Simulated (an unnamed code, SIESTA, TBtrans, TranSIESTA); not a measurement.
# Os chain with an N atom bridging one bond: electron transport, part 2 of 4

Aim: how much does the transmission of Os chain with an N atom bridging one bond hang on the level of theory? The current runs along the third cell vector; the first and last atoms are layers of the leads.

SIESTA 5.4.2, TranSIESTA 5.4.2, TBtrans 5.4.2 and the unnamed code; PBE, numerical atomic orbitals (DZP), PseudoDojo norm-conserving files converted to PSML; other levels are named step by step (the session's first sound run).

So far. Step 2 (One principal layer of the lead): SIESTA lists orbital radii in bohr. The longest on the lead's atoms, 6.45 bohr, is 3.41 Å, so two such orbitals overlap up to 6.82 Å; the nearest atoms of layers two apart are 11.40 Å apart. The projectors of the pseudopotentials let the Hamiltonian reach a little farther than the overlap. Step 3 (The junction at zero bias, case PBE, DZP): The open region is not held to a fixed charge; it ends 0.0068 electron over neutrality, which is small.

## Step 4: Transmission at zero bias, case PBE, DZP

This step: PBE, numerical atomic orbitals (DZP), PseudoDojo norm-conserving files converted to PSML; open system by non-equilibrium Green functions (TBtrans 5.4.2).

T(E) comes from the Green function of the saved Hamiltonian with both leads attached, energy by energy.

File TBT.fdf:

```
TS.Voltage 0 eV
%block TBT.k
  1 0 0 0.0
  0 1 0 0.0
  0 0 1 0.0
%endblock TBT.k
%block TBT.Contour.line
  from -2.0125 eV to 2.0125 eV
  delta 0.025 eV
  method mid-rule
%endblock TBT.Contour.line
TBT.T.Bulk true
TBT.DOS.Gf true
TBT.T.Eig 3
TBT.Elecs.Eta 0.0001 eV
TBT.DOS.A true
TBT.Current.Orb true
%include DEV.fdf
```

The run is started by

```
$ OMP_NUM_THREADS=1 mpirun -n 2 tbtrans TBT.fdf > dzp.tbt0.out
```

Numbers of over 12 decimals in the logs are rounded to 6 here.

What it wrote:

```text
[set-up: chosen lines alone; mixer, timer, moment and ruler lines and repeats of a warning are left out throughout]
                           *  WELCOME TO TBtrans  *
reinit: Reading from file TBT.fdf
reinit: System Label: DEV
tbt: Number of transport k-points = 1
tbt: Electronic temperature (reference)             =  300.0000 K
tbt: No applied bias
tbt:           >> Electrodes <<
tbt: >> Left
tbt:   Chemical shift                               =    0.000000 eV
tbt:   Electronic temperature                       =  300.000000 K
tbt:   Electrode self-energy imaginary Eta          =  0.1000E-03 eV
tbt: >> Right
tbt:   Chemical shift                               =    0.000000 eV
tbt:   Electronic temperature                       =  300.000000 K
tbt:   Electrode self-energy imaginary Eta          =  0.1000E-03 eV
ts:              >> TBtrans contour <<
 Left principal cell is perfect!
 Right principal cell is perfect!
Region (5): [A]-device
  [ 5 -- 9 ]
  [ 1 -- 4 ]
  [ 5 -- 8 ]
  [ 10 -- 13 ]
  [ 6 -- 9 ]
Region (2): [TRI] device region
tbt: Estimated file size of DEV.TBT.nc: 4.680 MB
[...]
Currents (ensure entire Fermi function window):
Left -> Right, V [V] / I [A]:  0.00000     V /  0.00000     A
Left -> Right, V [V] / P [W]:  0.00000     V /  0.00000     W
```

Numbers from this step:

```yaml
transmission_at_the_fermi_level: 4.669
open_channels_of_the_lead: 5.997
conductance: 4.665 G₀
thermopower: 2.085 μV/K
```

One spin. Table of transmission by energy, zero at the Fermi level:

energy (eV), transmission and a bar from the least value:
```
   -2.000       1.93 ####
   -1.900       2.05 #####
   -1.800       2.17 ######
   -1.700       2.31 #######
   -1.600       2.46 ########
   -1.500       2.63 ##########
   -1.400       2.83 ###########
   -1.300       3.14 ##############
   -1.200       3.92 ####################
   -1.100       4.39 ########################
   -1.000       4.72 ###########################
   -0.900       4.92 #############################
   -0.800       5.04 ##############################
   -0.700       5.08 ##############################
   -0.650       5.09 ##############################
   -0.600       5.08 ##############################
   -0.500       5.06 ##############################
   -0.400       5.01 #############################
   -0.300       4.95 #############################
   -0.200       4.88 ############################
   -0.100       4.78 ############################
    0.000       4.67 ###########################
    0.100       4.52 #########################
    0.200       4.31 ########################
    0.300       3.97 #####################
    0.400       3.05 #############
    0.500       2.77 ###########
    0.600       2.77 ###########
    0.700       2.77 ###########
    0.800       2.75 ###########
    0.900       2.72 ###########
    1.000       2.67 ##########
    1.100       2.60 ##########
    1.200       2.50 #########
    1.300       2.23 ######
    1.400       2.10 #####
    1.500       1.97 ####
    1.600       1.86 ###
    1.700       1.75 ##
    1.800       1.64 ##
    1.900       1.54 #
    2.000       1.44
```

Mulliken DOS an atom, one spin over height of the atomic layer and energy from the Fermi level.

Ten even steps from '0' (0.07 states/eV) to '9' (1.94 states/eV), each cell a mean:
```
11011
11011
11011
11011
21012
22022
32023
33033
44044
95059
95059
75057
65056
56065
56065
66066
87078
87078
24042
23032
33033
32023
```
Columns: height of the atomic layer (Å) from 10.3 to 17.3 (not evenly spaced); rows upwards: energy from the Fermi level (eV) from -2 to 2.

One spin. The open channels of the lead by energy, zero at the Fermi level:

```
energy (eV)  open channels of the lead
     -2.000                       4.00
     -1.800                       4.00
     -1.600                       4.00
     -1.400                       4.00
     -1.200                       5.99
     -1.000                       6.00
     -0.800                       6.00
     -0.600                       6.00
     -0.400                       6.00
     -0.200                       6.00
      0.000                       6.00
      0.200                       6.00
      0.400                       5.98
      0.600                       4.00
      0.800                       4.00
      1.000                       4.00
      1.200                       4.00
      1.400                       3.00
      1.600                       3.00
      1.800                       3.00
      2.000                       3.00
```

One spin; device region. Table of density of states, device by energy, zero at the Fermi level; read off at these points:

```
energy (eV)  density of states, device (states/eV)
      -2.00                                   2.71
      -1.90                                   2.75
      -1.80                                   2.76
      -1.70                                   2.76
      -1.60                                   2.76
      -1.50                                   2.80
      -1.40                                   2.95
      -1.30                                   3.81
      -1.20                                   6.55
      -1.15                                   6.63
      -1.10                                   6.56
      -1.00                                   6.22
      -0.90                                   5.78
      -0.80                                   5.38
      -0.70                                   5.08
      -0.60                                   4.90
      -0.50                                   4.82
      -0.40                                   4.85
      -0.30                                   4.95
      -0.20                                   5.13
      -0.10                                   5.36
       0.00                                   5.63
       0.10                                   5.91
       0.20                                   6.14
       0.25                                   6.19
       0.30                                   6.14
       0.40                                   4.46
       0.50                                   3.25
       0.60                                   3.02
       0.70                                   2.83
       0.80                                   2.66
       0.90                                   2.51
       1.00                                   2.37
       1.10                                   2.20
       1.20                                   1.97
       1.30                                   1.50
       1.40                                   1.47
       1.50                                   1.45
       1.60                                   1.45
       1.70                                   1.44
       1.80                                   1.44
       1.90                                   1.43
       2.00                                   1.43
```

The eigenchannel transmission by energy, zero at the Fermi level:

| energy (eV) | channel 1 | channel 2 | channel 3 |
| --- | --- | --- | --- |
| -2.000 | 0.997 | 0.717 | 0.143 |
| -1.900 | 0.997 | 0.741 | 0.181 |
| -1.800 | 0.996 | 0.760 | 0.222 |
| -1.700 | 0.996 | 0.775 | 0.270 |
| -1.600 | 0.996 | 0.786 | 0.354 |
| -1.500 | 0.996 | 0.795 | 0.441 |
| -1.400 | 0.996 | 0.798 | 0.529 |
| -1.300 | 0.998 | 0.790 | 0.734 |
| -1.200 | 1.000 | 0.874 | 0.818 |
| -1.100 | 0.997 | 0.909 | 0.849 |
| -1.000 | 0.993 | 0.931 | 0.882 |
| -0.900 | 0.985 | 0.943 | 0.937 |
| -0.800 | 0.991 | 0.975 | 0.950 |
| -0.700 | 0.999 | 0.964 | 0.953 |
| -0.600 | 0.988 | 0.954 | 0.953 |
| -0.500 | 0.982 | 0.953 | 0.945 |
| -0.400 | 0.984 | 0.952 | 0.939 |
| -0.300 | 0.987 | 0.949 | 0.934 |
| -0.200 | 0.990 | 0.947 | 0.930 |
| -0.100 | 0.993 | 0.944 | 0.926 |
| 0.000 | 0.994 | 0.941 | 0.920 |
| 0.100 | 0.996 | 0.937 | 0.911 |
| 0.200 | 0.997 | 0.933 | 0.897 |
| 0.300 | 0.999 | 0.929 | 0.875 |
| 0.400 | 1.000 | 0.924 | 0.826 |
| 0.500 | 0.986 | 0.906 | 0.874 |
| 0.600 | 0.972 | 0.898 | 0.893 |
| 0.700 | 0.954 | 0.914 | 0.880 |
| 0.800 | 0.932 | 0.925 | 0.866 |
| 0.900 | 0.931 | 0.907 | 0.849 |
| 1.000 | 0.934 | 0.878 | 0.828 |
| 1.100 | 0.934 | 0.845 | 0.798 |
| 1.200 | 0.929 | 0.808 | 0.745 |
| 1.300 | 0.921 | 0.768 | 0.542 |
| 1.400 | 0.924 | 0.724 | 0.448 |
| 1.500 | 0.926 | 0.676 | 0.372 |
| 1.600 | 0.928 | 0.626 | 0.305 |
| 1.700 | 0.929 | 0.573 | 0.244 |
| 1.800 | 0.929 | 0.519 | 0.190 |
| 1.900 | 0.930 | 0.463 | 0.143 |
| 2.000 | 0.930 | 0.409 | 0.104 |

The conductance is 4.66 G0. The largest eigenchannels at the Fermi level pass 0.99, 0.94 and 0.92; of T(E_F) = 4.67, 1.8 runs in channels that were not listed. By hand: With G0 = 2e²/h = 77.48 µS, G = 4.66 × 77.48 µS = 361 µS, a resistance of 2.77 kΩ. Mott's formula S = −(π²k²T/3e) d ln T/dE has the factor 7.33 µV/K × eV at 300 K; T(−0.05 eV) = 4.730 and T(+0.05 eV) = 4.599 give a slope of -0.280 per eV and S ≈ 2.05 µV/K, against 2.08 from the full integral.

## Step 5: The same cell by plane waves

This step: PBE, plane waves with PAW; transmission by layers (unnamed code).

Plane waves have no basis tied to the atoms, so this run checks the orbital bases from outside. It uses PAW potentials and a periodic cell whose end atoms stand for the leads. Level: PBE, plane waves with PAW; transmission by layers.

File input.yaml:

```yaml
crystal:
  lattice:
    - [9.0, 0.0, 0.0]
    - [0.0, 9.0, 0.0]
    - [0.0, 0.0, 27.56]
  atoms:
    - { symbol: Os, position: [0.5, 0.5, 0.0413642961] }
    - { symbol: Os, position: [0.5, 0.5, 0.1240928882] }
    - { symbol: Os, position: [0.5, 0.5, 0.2068214804] }
    - { symbol: Os, position: [0.5, 0.5, 0.2895500726] }
    - { symbol: Os, position: [0.5, 0.5, 0.3722786647] }
    - { symbol: Os, position: [0.5, 0.5, 0.4550072569] }
    - { symbol: "N", position: [0.63314595, 0.5, 0.5] }
    - { symbol: Os, position: [0.5, 0.5, 0.5449927431] }
    - { symbol: Os, position: [0.5, 0.5, 0.6277213353] }
    - { symbol: Os, position: [0.5, 0.5, 0.7104499274] }
    - { symbol: Os, position: [0.5, 0.5, 0.7931785196] }
    - { symbol: Os, position: [0.5, 0.5, 0.8759071118] }
    - { symbol: Os, position: [0.5, 0.5, 0.9586357039] }
kpoints:
  mp_grid: { grid: [1, 1, 3] }
hamiltonian:
  xc: pbe
scf:
  occupations: { method: fermi_dirac, width: 0.05 }
output:
  transmission:
    leads: [[0, 1]]
    e_range: [-2.0, 2.0]
    de: 0.05
    kmesh: [1, 1]
    reduced_basis: true
  write_potential: true
  write_density: true
  volumetric_format: npy
```

The run is started by

```
$ dft run input.yaml --threads 2 --pin off --max-ram 4096MiB --backend cpu --events-out ev --progress --plain --runs-dir out
```

What it wrote:

```text
Engine: dft, aarch64-unknown-linux-gnu
Pseudopotentials: kind: paw
Pseudopotential: Os, paw, valence charge 16, recommended cutoff 420 eV (normal), Os.paw
Pseudopotential: N, paw, valence charge 5, recommended cutoff 420 eV (normal), N.paw
Functional definition: PBE
  parameter kappa = 0.804
  parameter beta = 0.066725
  exchange = pbe_x(kappa = kappa, mu = beta*pi^2/3)
  correlation = pbe_c(beta = beta)
Crystal: 13 atoms, lattice volume = 2232.360 Å³
Basis set: ecut = 420 eV, 43569 PW (Γ)
Bands: 119, of which v1, the nominal top of the filled ones, is band 99 counted from 1 (98 counted from 0)
Symmetry: 4 space group operations
Space group: Pmm2 (ITA 25), of the structure as read, at distance tolerance 1.3e-4 Å
k-points: 2 of 3
Non-local potential: Os, projectors of the file, l = 0: 3, l = 1: 2, l = 2: 2, l = 3: 1
Non-local potential: N, projectors of the file, l = 0: 2, l = 1: 2, l = 2: 1
PAW form: soft (Blöchl's): semilocal exchange-correlation on the pseudo side does not see the compensation charge
PAW one-centre angular grid: Os, 590 points (default); XC on 64 Gauss nodes
PAW one-centre angular grid: N, 110 points (default); XC on 64 Gauss nodes
Initial density: superposition of atomic densities (neutral atoms: chi_scale 0, normalization atom), corrected by the library's trained network
Initial wavefunctions: pseudopotential atomic-orbital guess
Functional: x = pbe(κ = 0.804, μ = 0.219515), c = pbe(β = 0.066725)
SCF iter   1: F=—  HF=-136939.271777 eV  |F-HF|=—  |Δ(HF+E_count)|=         —  Δρ=1.03e-2  dr2=6.09e0  ethr=1.77e-3  ⟨swp⟩=8.5  Hψ=911  notcnv=0
preconditioner: auto → LDOS  [insulator: Δε(μ)=0.177 eV  Ē_g=3.243 eV  σ=0.050 eV  W_gap=0.70  n_scr=242 (ndim 8)  ℏωp=7.8 eV  f_vac=0.749  D(μ)=22.65/eV (n_scr^D=90)  ε∞_Penn≈6.8  β→1.0]
SCF iter   2: F=—  HF=-136939.113986 eV  |F-HF|=—  |Δ(HF+E_count)|=   1.58e-1  Δρ=6.01e-3  dr2=1.73e0  ethr=1.77e-3  ⟨swp⟩=3.0  Hψ=399  notcnv=0  defer=2
SCF iter   3: F=—  HF=-136939.028898 eV  |F-HF|=—  |Δ(HF+E_count)|=   8.51e-2  Δρ=1.34e-3  dr2=7.70e-2  ethr=8.79e-4  ⟨swp⟩=3.0  Hψ=371  notcnv=0  defer=2
SCF iter   4: F=—  HF=-136939.017478 eV  |F-HF|=—  |Δ(HF+E_count)|=   1.14e-2  Δρ=4.17e-4  dr2=9.81e-3  ethr=3.91e-5  ⟨swp⟩=2.0  Hψ=434  notcnv=0  defer=2
SCF iter   5: F=—  HF=-136939.017199 eV  |F-HF|=—  |Δ(HF+E_count)|=   2.79e-4  Δρ=1.42e-4  dr2=8.63e-4  ethr=4.98e-6  ⟨swp⟩=2.0  Hψ=334  notcnv=0  defer=2
SCF iter   6: F=—  HF=-136939.017400 eV  |F-HF|=—  |Δ(HF+E_count)|=   2.02e-4  Δρ=5.65e-5  dr2=1.38e-4  ethr=4.38e-7  ⟨swp⟩=2.0  Hψ=332  notcnv=0  defer=2
SCF iter   7: F=—  HF=-136939.017413 eV  |F-HF|=—  |Δ(HF+E_count)|=   1.23e-5  Δρ=1.48e-5  dr2=6.91e-6  ethr=6.98e-8  ⟨swp⟩=2.0  Hψ=317  notcnv=0  defer=2
SCF iter   8: F=—  HF=-136939.018570 eV  |F-HF|=—  |Δ(HF+E_count)|=   1.16e-3  Δρ=4.95e-6  dr2=1.10e-6  ethr=3.51e-9  ⟨swp⟩=2.0  Hψ=351  notcnv=0  defer=2
SCF iter   9: F=—  HF=-136939.018570 eV  |F-HF|=—  |Δ(HF+E_count)|=   4.36e-7  Δρ=2.03e-6  dr2=2.65e-7  ethr=5.56e-10  ⟨swp⟩=2.0  Hψ=337  notcnv=0  defer=2
SCF iter  10: F=-136939.018570 eV  HF=-136939.018570 eV  |F-HF|=1.72e-9  |Δ(HF+E_count)|=   1.75e-9  Δρ=6.10e-7  dr2=8.42e-9  ethr=5.08e-11  ⟨swp⟩=12.0  Hψ=548  notcnv=0
SCF 1 converged in 10 iterations: F = -136939.018570 eV  dr2 = 8.42e-9
  greatest PAW one-centre occupation: 1.000 electrons in one spin orbital (limit 2), on the Os atom at site 7 (counted from 0), in its partial waves of l = 0
transmission: 35 of 210 steps passed
transmission: 70 of 210 steps passed
[...]
transmission: 210 of 210 steps passed
WARN: The output density's exchange-correlation potential varies sharply where the density is thin. Do not read a vacuum level from v_tot or v_xc, or from such a field of the output density. On a cell that repeats whose density bears no net charge and no dipole along the vacuum's axis use v_es (v_loc + v_h of the components); under efield.dipole_correction with no amplitude use v_es + v_field, which holds any externa [...]
SCF converged after 10 iterations
Free energy (F): -136939.018570 eV
Harris-Foulkes:  -136939.018570 eV  (|F-HF|=1.72e-9)
Internal energy: -136938.793713 eV  (E = F + TS)
E sigma→0 (E₀):  -136938.906142 eV
Entropy (-TS):   -0.224857 eV (-17.297 meV/atom)
Fermi energy:    -3.019335 eV
--- Per-component energies (eV) ---
  E_band       = -6148.779793
  E_kinetic    = 6856.756456
  E_local      = -56501.923022  (includes V_loc(G=0)·N_el)
  E_nonlocal   = 47.188114
  E_hartree    = 24698.870723
  E_xc         = -3205.427211
  E_vxc        = -3407.351464  (∫ρ·V_xc dr)
  E_paw        = -108274.467057  (= ΣΔE_a)
  E_vpaw       = -2541.185649  (= ΣTr[D̂ρ^β])
  E_aug_tail   = -0.000669  (compensation charges beyond the density's cutoff)
  E_ewald      = -559.791048
  E_smearing   = -0.224857  (= −TS)
  E_closure    = -0.000000  (closes the sum)
  Σ components = -136939.018570   (vs F -136939.018570, Δ=0.00e0)
--- Band table (eV) ---
  k-point 0: bands = [... 95 lower, -3.2477, -3.1935, -3.1071, -3.1032, -3.0959, -2.9041, -2.8646, -2.7724, ... 16 higher]
  k-point 1: bands = [... 95 lower, -3.2355, -3.0976, -3.0704, -2.9453, -2.9435, -2.8059, -2.7756, -2.7682, ... 16 higher]
--- Transmission ---
  basis      : 717 plane waves across, 35 finite elements along
  points     : 1, standing for a mesh of 1 x 1
  energies   : 81 from -2.000000 to 2.000000 eV about the Fermi level, 0.050000 eV apart; the leads are filled to 0.000000 eV, and channels, transmission and decay are at 0.000000 eV
  crystal 0  : Os1, at the sites [0, 1], period 2.2800 Å, over 27.36 Å; its Hamiltonian steps by up to 3.0 meV
    offset         : up to 0.0000 Å between an atom of the period and one for which it stands
    channels       : 6.000000e0 a spin
    conductance    : none, the energies end too early or step too widely for 300 K: set another output.transmission.e_range or a lower de, or, where they end at an eighth of basis.ecutwfc, a higher one
  junction   : crystal 0 to crystal 0, 0.70 to 25.98 Å
    transmission   : 4.792011e0 a spin
    error estimate : 5.453543e-4 a spin from the reduction of the transverse basis, at the most 1.484022e-3 at 0.350000 eV
    conductance    : none, the energies end too early or step too widely for 300 K: set another output.transmission.e_range or a lower de, or, where they end at an eighth of basis.ecutwfc, a higher one
```

Run time: 4.6 min. Hardware: 2 threads; peak memory 2.5 GiB.

This step gave:

```
free energy                     : -136939.0186 eV
transmission at the Fermi level : 4.792
```

One spin. The transmission by energy, zero at the Fermi level:

energy (eV), transmission and a bar from the least value:
```
   -2.000       1.91 #####
   -1.800       2.24 #######
   -1.600       2.58 ##########
   -1.400       3.35 #################
   -1.200       4.28 ########################
   -1.000       4.81 ############################
   -0.800       5.00 ##############################
   -0.750       5.00 ##############################
   -0.600       4.97 ##############################
   -0.400       4.91 #############################
   -0.200       4.88 #############################
    0.000       4.79 ############################
    0.200       4.29 ########################
    0.400       2.86 #############
    0.600       2.79 ############
    0.800       2.77 ############
    1.000       2.67 ###########
    1.200       2.51 ##########
    1.400       2.09 ######
    1.600       1.80 ####
    1.800       1.54 ##
    2.000       1.32
```

One spin. Table of open channels of the lead by energy, zero at the Fermi level:

| energy (eV) | open channels of the lead |
| --- | --- |
| -2.000 | 4 |
| -1.800 | 4 |
| -1.600 | 4 |
| -1.400 | 6 |
| -1.200 | 6 |
| -1.000 | 6 |
| -0.800 | 6 |
| -0.600 | 6 |
| -0.400 | 6 |
| -0.200 | 6 |
| 0.000 | 6 |
| 0.200 | 6 |
| 0.400 | 5 |
| 0.600 | 4 |
| 0.800 | 4 |
| 1.000 | 4 |
| 1.200 | 4 |
| 1.400 | 3 |
| 1.600 | 3 |
| 1.800 | 3 |
| 2.000 | 3 |

The transmission at the Fermi level is 4.79.

The transmission at the Fermi level comes to 4.79.

(Continued in part 3 of 4.)

[Logs are printed without paths, hosts, clocks, repeated set-up lines and the standing remarks that a program may print on its own settings, such as how far it seeks lower states.]

[Hosts, paths, dates, database ids (printed as entryN), source tags and the programs' standing remarks are cut or masked in the printed files.]

[The hand estimate by Mott's formula is printed only where it lies within 25 % of the full integral.]
